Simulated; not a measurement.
Records of electronic-structure calculations.

BeGeBi2, from a guessed structure to a relaxed one. Symmetry: I-42d, No. 122, tetragonal system. The conventional cell has a = 6.110 Å, b = 6.110 Å, c = 12.372 Å, α = 90.00°, β = 90.00°, γ = 90.00°. Nearest to Bi lie 2 Be at 2.54 Å and 2 Ge at 2.79 Å. Nearest to Ge lie 4 Bi at 2.79 Å. Nearest to Be lie 4 Bi at 2.54 Å. Farther neighbours are not listed. The calculation used DFT, PBE, plane-wave PAW, files of the set soft_1, scalar-relativistic, no spin, cell and ions relaxed at zero pressure; PAW set soft_1 (and 1 further level or step), with cutoff 420 eV, 6×6×6 k-mesh, Fermi-Dirac occupations, smearing width 0.05 eV, PAW set soft 1 in one of its runs. The space group, relaxed is I-42d, the conventional cell is a = 6.110, b = 6.110, c = 12.372 Å; α = 90.0°, β = 90.0°, γ = 90.0° and the volume per atom is 28.87 Å³ (guess 26.45). It took 2 runs, 93 s in all on 4 threads of Arm Neoverse V1, shared host (the runs of this entry). BeGeBi2 relaxes to I-42d with a = 6.110, b = 6.110 and c = 12.372 Å. The guessed volume was 8 % too small. Bands cross the Fermi level, so it is a metal or semimetal at this level. Spin-orbit coupling is left out, which can matter for elements this heavy.

```xyz
8
Lattice="-3.0552 3.0552 6.1858 3.0552 -3.0552 6.1858 3.0552 3.0552 -6.1858" Properties=species:S:1:pos:R:3 pbc="T T T"
Bi   -1.3104    1.5276    7.7323
Bi    4.3657    1.5276    1.5465
Bi    1.5276    1.3104    4.6394
Bi    1.5276    1.7448   -1.5465
Ge    0.0000    3.0552    3.0929
Ge    0.0000    0.0000    0.0000
Be    3.0552    0.0000    3.0929
Be    0.0000    0.0000    6.1858
```

[Logs are printed without paths, hosts, clocks, repeated set-up lines and the standing remarks that a program may print on its own settings, such as how far it seeks lower states.]

[Hosts, paths, dates, database ids (printed as entryN), source tags and the programs' standing remarks are cut or masked in the printed files.]
